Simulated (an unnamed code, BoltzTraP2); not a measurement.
**Cu3OF (invented, antiperovskite type): band edges, effective masses and transport**

Aim: where do the bands of Cu3OF (invented, antiperovskite type) have their extrema, how heavy are electrons and holes, and what Seebeck coefficient follows?

Main program and level: unnamed code; DFT LDA, scalar-relativistic, plane waves, PAW.

### 1. The structure

It takes space group Pm-3m (No. 221, cubic). The conventional cell has a = 4.340 Å, b = 4.340 Å, c = 4.340 Å, α = 90.00°, β = 90.00°, γ = 90.00°. Nearest to F lie 12 Cu at 3.07 Å. Nearest to O lie 6 Cu at 2.17 Å. Cu has 2 O at 2.17 Å nearest. Farther neighbours and most contacts between anions are not listed.

### 2. A first look on a coarse mesh

A cheap first run: it tells metal from semiconductor and sets the mesh and the occupations of what follows.

input.yaml

```yaml
crystal:
  lattice:
    - [4.34, 0.0, 0.0]
    - [0.0, 4.34, 0.0]
    - [0.0, 0.0, 4.34]
  atoms:
    - { symbol: F, position: [0.0, 0.0, 0.0] }
    - { symbol: O, position: [0.5, 0.5, 0.5] }
    - { symbol: Cu, position: [0.5, 0.5, 0.0] }
    - { symbol: Cu, position: [0.5, 0.0, 0.5] }
    - { symbol: Cu, position: [0.0, 0.5, 0.5] }
kpoints:
  mp_grid: { grid: [4, 4, 4] }
hamiltonian:
  xc: lda
scf:
  occupations: { method: gaussian, width: 0.1 }
output:
  forces: true
  stress: true
  eigenvalues: true
```

Run with:

```
> dft run input.yaml --threads 4 --pin off --max-ram 9216MiB --backend cpu --events-out ev --progress --plain --runs-dir out
```

Numbers of over 12 decimals in the logs are rounded to 6 here.

What it wrote:

```text
Engine: dft, x86_64-unknown-linux-gnu
Pseudopotentials: kind: paw
Pseudopotential: F, paw, valence charge 7, recommended cutoff 420 eV (normal), F.paw
Pseudopotential: O, paw, valence charge 6, recommended cutoff 420 eV (normal), O.paw
Pseudopotential: Cu, paw, valence charge 19, recommended cutoff 420 eV (normal), Cu.paw
Functional definition: SPW92
  exchange = slater_x
  correlation = pw_c
Crystal: 5 atoms, lattice volume = 81.747 Å³
Basis set: ecut = 420 eV, 1575 PW (Γ)
Bands: 42, of which v1, the nominal top of the filled ones, is band 35 counted from 1 (34 counted from 0)
Symmetry: 48 space group operations
Space group: Pm-3m (ITA 221), of the structure as read, at distance tolerance 4.3e-5 Å
k-points: 10 of 64
Non-local potential: F, projectors of the file, l = 0: 2, l = 1: 2, l = 2: 1
Non-local potential: O, projectors of the file, l = 0: 2, l = 1: 2, l = 2: 1
Non-local potential: Cu, projectors of the file, l = 0: 3, l = 1: 2, l = 2: 3, l = 3: 1
PAW form: soft (Blöchl's): semilocal exchange-correlation on the pseudo side does not see the compensation charge
PAW frozen core: F, regenerated for the run's functional, and the local potential with it (the file was generated under x = pbe(κ = 0.804, μ = 0.219515), c = pbe(β = 0.066725))
PAW frozen core: O, regenerated for the run's functional, and the local potential with it (the file was generated under x = pbe(κ = 0.804, μ = 0.219515), c = pbe(β = 0.066725))
PAW frozen core: Cu, regenerated for the run's functional, and the local potential with it (the file was generated under x = pbe(κ = 0.804, μ = 0.219515), c = pbe(β = 0.066725))
PAW one-centre angular grid: F, 110 points (default); XC on 64 Gauss nodes
PAW one-centre angular grid: O, 110 points (default); XC on 64 Gauss nodes
PAW one-centre angular grid: Cu, 590 points (default); XC on 64 Gauss nodes
Initial density: superposition of atomic densities (neutral atoms: chi_scale 0, normalization atom), corrected by the library's trained network
Initial wavefunctions: pseudopotential atomic-orbital guess
Functional: x = slater, c = lda
SCF iter   1: F=—  HF=-21010.087216 eV  |F-HF|=—  |Δ(HF+E_count)|=         —  Δρ=2.92e-2  dr2=4.97e-1  ethr=1.77e-3  ⟨swp⟩=5.8  Hψ=1525  notcnv=0  defer=1
preconditioner: auto → LDOS  [metal: Δε(μ)=0.096 eV  Ē_g=8.204 eV  σ=0.100 eV  W_gap=0.47  n_scr=26 (ndim 8)  ℏωp=27.9 eV  f_vac=0.070  D(μ)=1.82/eV (n_scr^D=6)  β→1.0]
SCF iter   2: F=—  HF=-21010.553307 eV  |F-HF|=—  |Δ(HF+E_count)|=   4.66e-1  Δρ=6.77e-2  dr2=2.18e0  ethr=7.10e-4  ⟨swp⟩=2.4  Hψ=910  notcnv=0  defer=17  recentre
preconditioner: auto → Resta (q_TF=auto, 2.659 Å⁻¹)  ε∞=10.9  [insulator: Δε(μ)=0.344 eV  Ē_g=8.867 eV  σ=0.100 eV  W_gap=0.77  n_scr=26 (ndim 8)  ℏωp=27.9 eV  f_vac=0.049  D(μ)=0.73/eV (n_scr^D=0)  ε∞_Penn≈10.9  β→0.5]
SCF iter   3: F=—  HF=-21009.980725 eV  |F-HF|=—  |Δ(HF+E_count)|=   5.73e-1  Δρ=7.09e-3  dr2=2.19e-2  ethr=7.10e-4  ⟨swp⟩=2.3  Hψ=815  notcnv=0  defer=17
SCF iter   4: F=—  HF=-21009.976762 eV  |F-HF|=—  |Δ(HF+E_count)|=   3.96e-3  Δρ=1.51e-3  dr2=1.14e-3  ethr=3.12e-5  ⟨swp⟩=2.0  Hψ=637  notcnv=0  defer=17
SCF iter   5: F=—  HF=-21009.976701 eV  |F-HF|=—  |Δ(HF+E_count)|=   6.14e-5  Δρ=9.81e-4  dr2=5.83e-4  ethr=1.62e-6  ⟨swp⟩=2.1  Hψ=494  notcnv=0  defer=7
automatic band count: iteration 5 solves 41 bands in place of 42: the levels show a gap, and the empty bands left out lie too high to hold charge; the band table lists the bands solved (type scf.n_extra_bands for more)
SCF iter   6: F=—  HF=-21009.976636 eV  |F-HF|=—  |Δ(HF+E_count)|=   6.50e-5  Δρ=2.16e-4  dr2=4.80e-5  ethr=8.33e-7  ⟨swp⟩=1.2  Hψ=406  notcnv=0  defer=7
SCF iter   7: F=—  HF=-21009.976659 eV  |F-HF|=—  |Δ(HF+E_count)|=   2.29e-5  Δρ=2.23e-4  dr2=2.50e-5  ethr=6.86e-8  ⟨swp⟩=2.0  Hψ=632  notcnv=0  defer=7
SCF iter   8: F=—  HF=-21009.976657 eV  |F-HF|=—  |Δ(HF+E_count)|=   2.04e-6  Δρ=9.86e-5  dr2=5.08e-6  ethr=3.57e-8  ⟨swp⟩=1.0  Hψ=403  notcnv=0  defer=7
SCF iter   9: F=-21009.976656 eV  HF=-21009.976656 eV  |F-HF|=4.94e-8  |Δ(HF+E_count)|=   7.14e-7  Δρ=8.86e-6  dr2=7.73e-8  ethr=1.43e-10  ⟨swp⟩=5.0  Hψ=1719  notcnv=0
SCF 1 converged in 9 iterations: F = -21009.976656 eV  dr2 = 7.73e-8
  greatest PAW one-centre occupation: 1.000 electrons in one spin orbital (limit 2), on the Cu atom at site 4 (counted from 0), in its partial waves of l = 1
SCF converged after 9 iterations
Free energy (F): -21009.976656 eV
Harris-Foulkes:  -21009.976656 eV  (|F-HF|=4.94e-8)
Internal energy: -21009.968670 eV  (E = F + TS)
E sigma→0 (E₀):  -21009.972663 eV
Entropy (-TS):   -0.007986 eV (-1.597 meV/atom)
Fermi energy:    5.720869 eV
--- Per-component energies (eV) ---
  E_band       = -1637.231508
  E_kinetic    = 1263.866619
  E_local      = -16783.527516  (includes V_loc(G=0)·N_el)
  E_nonlocal   = 1355.908829
  E_hartree    = 7290.237238
  E_xc         = -401.090237
  E_vxc        = -518.964267  (∫ρ·V_xc dr)
  E_paw        = -5154.311442  (= ΣΔE_a)
  E_vpaw       = -1534.998502  (= ΣTr[D̂ρ^β])
  E_aug_tail   = 0.004724  (compensation charges beyond the density's cutoff)
  E_ewald      = -8582.616039
  E_core_change = 1.559153  (= ΣΔE_core)
  E_smearing   = -0.007986  (= −TS)
  E_closure    = 0.000000  (closes the sum)
  Σ components = -21009.976656   (vs F -21009.976656, Δ=0.00e0)
--- Forces (eV/Å), atoms counted from 1 ---
  atom   1  F      0.00000000    -0.00000000    -0.00000000
  atom   2  O      0.00000000    -0.00000000    -0.00000000
  atom   3  Cu     0.00000000    -0.00000000     0.00000000
  atom   4  Cu     0.00000000    -0.00000000    -0.00000000
  atom   5  Cu     0.00000000     0.00000000     0.00000000
  max |Σ_I F_I| component: 4.73e-28 eV/Å
--- Stress (GPa, compression-positive) ---
      -21.858085      -0.000000       0.000000
        0.000000     -21.858085       0.000000
        0.000000       0.000000     -21.858085
  P = ⅓ Tr σ = -21.8581 GPa (-218.581 kbar)
--- Band table (eV; the first three rows and the last of 10) ---
  k-point 0: bands = [... 31 lower, 5.0438, 5.0438, 5.0438, 5.0549, 5.2439, 9.7903, 9.7903, 12.2113, ... 2 higher]
  k-point 1: bands = [... 31 lower, 4.9751, 4.9900, 4.9900, 5.0439, 5.8043, 8.9785, 10.0560, 12.4142, ... 2 higher]
  k-point 2: bands = [... 31 lower, 4.8955, 4.9050, 4.9050, 5.0440, 6.4855, 8.1875, 10.5093, 12.6862, ... 2 higher]
  k-point 9: bands = [... 31 lower, 5.0164, 5.6977, 5.6977, 5.6977, 9.3740, 9.3740, 9.3740, 10.1962, ... 2 higher]
```

It took 0.78 s on 4 threads of Intel Xeon Platinum 8375C at 2.90GHz (Ice Lake), shared host; peak memory 0.42 GiB.

The column dr2 measures how far the density is from self-consistency, as an energy; F and HF (Harris–Foulkes) agree once it is small.

This run has no spin polarisation, although Cu can carry a moment.

Numbers from this step:

```yaml
free_energy: -21009.9767 eV
energy_at_zero_smearing: -21009.9727 eV
smearing_term_ts: 0.007986 eV
pressure: -21.86 GPa
energy_per_atom: -4201.9945 eV
volume_per_atom: 16.35 Å³
gap_on_the_ground_state_mesh: 0 eV
```

The cell starts stretched (-21.9 GPa), and the mesh shows no gap.

### 3. Rough relaxation

The start is far from rest, so a rough relaxation on the coarse mesh comes first.

Changes to input.yaml since step 2:

```diff
@@ -12,3 +12,3 @@
 kpoints:
-  mp_grid: { grid: [4, 4, 4] }
+  mp_grid: { grid: [6, 6, 6] }
 hamiltonian:
@@ -21 +21,6 @@
   eigenvalues: true
+relax:
+  adjacent_minimum: "off"
+  f_tol: 0.05
+  max_steps: 80
+  cell: { stress_tol: 0.5 }
```

What it wrote:

```text
[...]
Crystal: 5 atoms, lattice volume = 81.747 Å³
Basis set: ecut = 420 eV, 1575 PW (Γ)
Bands: 42, of which v1, the nominal top of the filled ones, is band 35 counted from 1 (34 counted from 0)
Symmetry: 48 space group operations
[...]
k-points: 20 of 216
[...]
SCF iter   1: F=—  HF=-21010.086393 eV  |F-HF|=—  |Δ(HF+E_count)|=         —  Δρ=2.93e-2  dr2=4.98e-1  ethr=1.77e-3  ⟨swp⟩=5.8  Hψ=3043  notcnv=0  defer=1
[...]
SCF iter   7: F=-21009.975609 eV  HF=-21009.975609 eV  |F-HF|=1.39e-9  |Δ(HF+E_count)|=   5.16e-9  Δρ=3.59e-6  dr2=5.94e-9  ethr=1.43e-10  ⟨swp⟩=8.2  Hψ=3438  notcnv=0
SCF 1 converged in 7 iterations: F = -21009.975609 eV  dr2 = 5.94e-9
[...]
relax step   1: F+E_penalty+E_count = -21009.97560916 eV  Δ(F+E_penalty+E_count) = +0.000e0 eV  max|allowed force component| = 8.425e-29 eV/Å  Δτ_max = 0.0000 Å  P = -21.810 GPa  Ω = 81.747 Å³  (7 SCF iters, dr2 threshold 1.00e-7 eV, accepted)
Crystal: 5 atoms, lattice volume = 70.364 Å³
Basis set: ecut = 420 eV, 1357 PW (Γ)
[...]
iter 1 solved again at ethr=8.43e-4 eV; its pass at ethr=3.10e-3 eV (dr2=5.90e-1 eV) is discarded
[...]
SCF iter   7: F=-21011.503887 eV  HF=-21011.503887 eV  |F-HF|=3.62e-7  |Δ(HF+E_count)|=   9.48e-7  Δρ=2.54e-5  dr2=3.92e-7  ethr=7.14e-10  ⟨swp⟩=6.8  Hψ=3600  notcnv=0
SCF 2 converged in 7 iterations: F = -21011.503887 eV  dr2 = 3.92e-7
[...]
relax step   2: F+E_penalty+E_count = -21011.50388694 eV  Δ(F+E_penalty+E_count) = -1.528e0 eV  max|allowed force component| = 1.357e-29 eV/Å  Δτ_max = 0.0000 Å  P = -19.450 GPa  Ω = 70.364 Å³  energy of the carried Pulay correction = +3.762e-2 eV  (7 SCF iters, dr2 threshold 5.00e-7 eV, accepted)
Crystal: 5 atoms, lattice volume = 60.091 Å³
Basis set: ecut = 420 eV, 1189 PW (Γ)
[...]
SCF iter   8: F=-21012.564058 eV  HF=-21012.564058 eV  |F-HF|=4.27e-8  |Δ(HF+E_count)|=   1.99e-7  Δρ=1.52e-5  dr2=1.68e-7  ethr=7.14e-10  ⟨swp⟩=7.8  Hψ=3370  notcnv=0
SCF 3 converged in 8 iterations: F = -21012.564058 eV  dr2 = 1.68e-7
[...]
relax step   3: F+E_penalty+E_count = -21012.56405799 eV  Δ(F+E_penalty+E_count) = -1.060e0 eV  max|allowed force component| = 1.754e-29 eV/Å  Δτ_max = 0.0000 Å  P = -10.657 GPa  Ω = 60.091 Å³  energy of the carried Pulay correction = +7.679e-2 eV  (8 SCF iters, dr2 threshold 5.00e-7 eV, accepted)
[...]
relax step   4: F+E_penalty+E_count = -21012.67872566 eV  Δ(F+E_penalty+E_count) = -1.147e-1 eV  max|allowed force component| = 1.698e-29 eV/Å  Δτ_max = 0.0000 Å  P = +11.472 GPa  Ω = 51.104 Å³  energy of the carried Pulay correction = +1.160e-1 eV  (8 SCF iters, dr2 threshold 5.00e-7 eV, accepted)
[...]
relax step   5: F+E_penalty+E_count = -21012.78325055 eV  Δ(F+E_penalty+E_count) = -1.045e-1 eV  max|allowed force component| = 6.679e-30 eV/Å  Δτ_max = 0.0000 Å  P = +0.123 GPa  Ω = 54.661 Å³  energy of the carried Pulay correction = +9.988e-2 eV  (7 SCF iters, dr2 threshold 5.00e-7 eV, accepted)
[...]
relax step   6: F+E_penalty+E_count = -21012.75818359 eV  Δ(F+E_penalty+E_count) = +2.507e-2 eV  max|allowed force component| = 1.184e-29 eV/Å  Δτ_max = 0.0000 Å  P = -0.574 GPa  Ω = 54.661 Å³  stress off target by 5.74e-1 GPa  SCF on the basis re-selected at this cell (its energy is not comparable with the rows above)  (6 SCF iters)
[...]
relax step   7: F+E_penalty+E_count = -21012.75955824 eV  Δ(F+E_penalty+E_count) = -1.375e-3 eV  max|allowed force component| = 1.455e-28 eV/Å  Δτ_max = 0.0000 Å  P = +0.013 GPa  Ω = 54.448 Å³  energy of the carried Pulay correction = +9.993e-4 eV  (6 SCF iters, dr2 threshold 5.00e-7 eV, accepted)
[...]
SCF iter   6: F=-21012.758711 eV  HF=-21012.758711 eV  |F-HF|=0.00e0  |Δ(HF+E_count)|=  1.82e-11  Δρ=8.26e-8  dr2=6.07e-12  ethr=1.00e-12  ⟨swp⟩=1.4  Hψ=1820  notcnv=0
SCF 8 converged in 6 iterations: F = -21012.758711 eV  dr2 = 6.07e-12
relax step   8: F+E_penalty+E_count = -21012.75871085 eV  Δ(F+E_penalty+E_count) = +8.474e-4 eV  max|allowed force component| = 1.594e-28 eV/Å  Δτ_max = 0.0000 Å  P = -0.009 GPa  Ω = 54.448 Å³  stress off target by 8.63e-3 GPa  SCF on the basis re-selected at this cell (its energy is not comparable with the rows above)  (6 SCF iters)
[...]
SCF converged after 6 iterations
Free energy (F): -21012.758711 eV
[...]
Internal energy: -21012.758236 eV  (E = F + TS)
E sigma→0 (E₀):  -21012.758474 eV
Entropy (-TS):   -0.000474 eV (-0.095 meV/atom)
Fermi energy:    12.260328 eV
[...]
--- Stress (GPa, compression-positive) ---
       -0.008627      -0.000000       0.000000
       -0.000000      -0.008627      -0.000000
        0.000000      -0.000000      -0.008627
  P = ⅓ Tr σ = -0.0086 GPa (-0.086 kbar)
--- Band table (eV; the first three rows and the last of 20) ---
  k-point 0: bands = [... 31 lower, 10.9308, 10.9308, 10.9308, 10.9699, 12.3162, 17.6534, 17.6534, 19.8457, ... 3 higher]
  k-point 1: bands = [... 31 lower, 10.8829, 10.8829, 10.8954, 10.9309, 12.6312, 16.9265, 17.8173, 19.9104, ... 3 higher]
  k-point 2: bands = [... 31 lower, 10.7441, 10.7530, 10.7530, 10.9312, 13.3904, 15.9058, 18.3506, 20.1585, ... 3 higher]
  k-point 19: bands = [... 31 lower, 10.8836, 12.1547, 12.1547, 12.1547, 15.7716, 15.7716, 15.7716, 18.4839, ... 3 higher]
--- Relaxed structure (6 steps of the walk, 6 accepted, 2 SCFs on fresh bases) ---
  F+E_penalty+E_count = -21012.75871085 eV   max|allowed force component| = 1.594e-28 eV/Å   (the final SCF, on the basis selected at the relaxed cell)
  cell:  # Å, volume = 54.4476 Å³
    - [3.790177, 0, 0]
    - [0, 3.790177, 0]
    - [0, 0.0, 3.790177]
  atoms:
    - { symbol: F, position: [0, 0, 0] }
    - { symbol: O, position: [0.500000, 0.500000, 0.500000] }
    - { symbol: Cu, position: [0.500000, 0.500000, 0] }
    - { symbol: Cu, position: [0.500000, 0, 0.500000] }
    - { symbol: Cu, position: [0, 0.500000, 0.500000] }
```

Run time: 8.4 s. Hardware: 4 threads; peak memory 0.47 GiB; 27 s of CPU time.

Step by step:

```tsv
step	energy less that of the first step (eV)	largest force component (eV/Å)	pressure (GPa)	volume (Å³)
1	0.0000	0.0000	-21.81	81.75
2	-1.5283	0.0000	-19.45	70.36
3	-2.5884	0.0000	-10.66	60.09
4	-2.7031	0.0000	11.47	51.10
5	-2.8076	0.0000	0.12	54.66
6*	-2.7826	0.0000	-0.57	54.66
7	-2.7839	0.0000	0.01	54.45
8*	-2.7831	0.0000	-0.01	54.45
```

Relaxation steps marked * repeat the geometry before them on a plane-wave basis chosen anew for their cell, so energy and pressure can jump there.

Forces are held to the 48 operations that the run works with; a distortion that breaks them can't arise in this run.

```tsv
cell as run	before	after	change
a (Å)	4.340	3.790	-12.7 %
b (Å)	4.340	3.790	-12.7 %
c (Å)	4.340	3.790	-12.7 %
volume (Å³/atom)	16.35	10.89	-33.4 %
```

The relaxed structure:

```cif
data_structure
_symmetry_space_group_name_H-M 'P 1'
_symmetry_Int_Tables_number 1
_cell_length_a 3.7902
_cell_length_b 3.7902
_cell_length_c 3.7902
_cell_angle_alpha 90.000
_cell_angle_beta 90.000
_cell_angle_gamma 90.000
_cell_volume 54.45
loop_
_atom_site_label
_atom_site_type_symbol
_atom_site_fract_x
_atom_site_fract_y
_atom_site_fract_z
_atom_site_occupancy
F1 F 0.00000 0.00000 0.00000 1
O2 O 0.50000 0.50000 0.50000 1
Cu3 Cu 0.50000 0.50000 0.00000 1
Cu4 Cu 0.50000 0.00000 0.50000 1
Cu5 Cu 0.00000 0.50000 0.50000 1
```

This step gave:

* free energy: -21012.7587 eV
* energy at zero smearing: -21012.7585 eV
* pressure: -0.008627 GPa
* energy per atom: -4202.5517 eV
* volume per atom: 10.89 Å³
* VBM k: -0.5, -0.5, -0.5
* CBM k: 0, 0, 0
* gap on the ground-state mesh: 0.1615 eV
* direct gap on the ground-state mesh: 1.346 eV

The relaxation ends with a pressure of -0.01 GPa.

### 4. Relaxation

Band edges move by tens of meV for each per cent of volume, so cell and ions are relaxed before anything is read from the bands.

input.yaml

```yaml
crystal:
  lattice:
    - [3.7901768935, 0.0, 0.0]
    - [0.0, 3.7901768935, 0.0]
    - [0.0, 0.0, 3.7901768935]
  atoms:
    - { symbol: F, position: [0.0, 0.0, 0.0] }
    - { symbol: O, position: [0.5, 0.5, 0.5] }
    - { symbol: Cu, position: [0.5, 0.5, 0.0] }
    - { symbol: Cu, position: [0.5, 0.0, 0.5] }
    - { symbol: Cu, position: [0.0, 0.5, 0.5] }
kpoints:
  mp_grid: { grid: [10, 10, 10] }
hamiltonian:
  xc: lda
scf:
  occupations: { method: gaussian, width: 0.01 }
output:
  forces: true
  stress: true
  eigenvalues: true
relax:
  adjacent_minimum: "off"
  f_tol: 0.005
  max_steps: 80
  cell: { stress_tol: 0.05 }
```

What it wrote:

```text
[...]
Crystal: 5 atoms, lattice volume = 54.448 Å³
Basis set: ecut = 420 eV, 1045 PW (Γ)
Bands: 42, of which v1, the nominal top of the filled ones, is band 35 counted from 1 (34 counted from 0)
Symmetry: 48 space group operations
[...]
k-points: 56 of 1000
[...]
--- Relaxed structure (1 steps of the walk, 1 accepted, 1 SCFs on fresh bases) ---
[...]
cell:  # Å, volume = 54.4476 Å³
    - [3.7901768935, 0.0, 0.0]
    - [0.0, 3.7901768935, 0.0]
    - [0.0, 0.0, 3.7901768935]
  atoms:
    - { symbol: F, position: [0.0, 0.0, 0.0] }
    - { symbol: O, position: [0.5, 0.5, 0.5] }
    - { symbol: Cu, position: [0.5, 0.5, 0.0] }
    - { symbol: Cu, position: [0.5, 0.0, 0.5] }
    - { symbol: Cu, position: [0.0, 0.5, 0.5] }
[key lines of the parts left out:]
SCF converged after 8 iterations
Free energy (F): -21012.759445 eV
Fermi energy:    12.235248 eV
P = ⅓ Tr σ = -0.0376 GPa (-0.376 kbar)
```

Wall time 4.6 s (4 threads); peak memory 0.48 GiB.

Little changed from the start: no atom moved by 0.005 Å and no cell edge by 0.1 %.

This step gave:

| Item | Value |
| --- | --- |
| free energy | -21012.7594 eV |
| pressure | -0.03764 GPa |
| energy per atom | -4202.5519 eV |
| gap on the ground-state mesh | 0.1614 eV |

### 5. Tighter thresholds

The runs that follow take small differences, which need a base closer to rest than an ordinary relaxation gives.

Changes to input.yaml since step 4:

```diff
@@ -23,4 +23,4 @@
   adjacent_minimum: "off"
-  f_tol: 0.005
-  max_steps: 80
-  cell: { stress_tol: 0.05 }
+  f_tol: 0.001
+  max_steps: 60
+  cell: { stress_tol: 0.01 }
```

What it wrote:

```text
[...]
Crystal: 5 atoms, lattice volume = 54.448 Å³
Basis set: ecut = 420 eV, 1045 PW (Γ)
Bands: 42, of which v1, the nominal top of the filled ones, is band 35 counted from 1 (34 counted from 0)
Symmetry: 48 space group operations
[...]
k-points: 56 of 1000
[...]
--- Relaxed structure (3 steps of the walk, 3 accepted, 1 SCFs on fresh bases) ---
[...]
cell:  # Å, volume = 54.4341 Å³
    - [3.789865, 0, 0]
    - [0, 3.789865, 0]
    - [0, 0, 3.789865]
  atoms:
    - { symbol: F, position: [0, 0, 0] }
    - { symbol: O, position: [0.5, 0.5, 0.5] }
    - { symbol: Cu, position: [0.5, 0.5, 0] }
    - { symbol: Cu, position: [0.5, 0, 0.5] }
    - { symbol: Cu, position: [0, 0.5, 0.5] }
[key lines of the parts left out:]
SCF converged after 9 iterations
Free energy (F): -21012.759396 eV
Fermi energy:    12.240379 eV
P = ⅓ Tr σ = -0.0016 GPa (-0.016 kbar)
```

Wall time 8.3 s (4 threads); peak memory 0.48 GiB.

Little changed from the start: no atom moved by 0.005 Å and no cell edge by 0.1 %.

This step gave:

| Property | Result |
| --- | --- |
| pressure | -0.001615 GPa |
| gap on the ground-state mesh | 0.1620 eV |
| direct gap on the ground-state mesh | 1.347 eV |

(Continued in part 2 of 2.)

[Launcher and loader lines and one remark on files are left out of these logs.]

[Logs are printed without paths, hosts, clocks, repeated set-up lines and the standing remarks that a program may print on its own settings, such as how far it seeks lower states.]

[Hosts, paths, dates, database ids (printed as entryN), source tags and the programs' standing remarks are cut or masked in the printed files.]
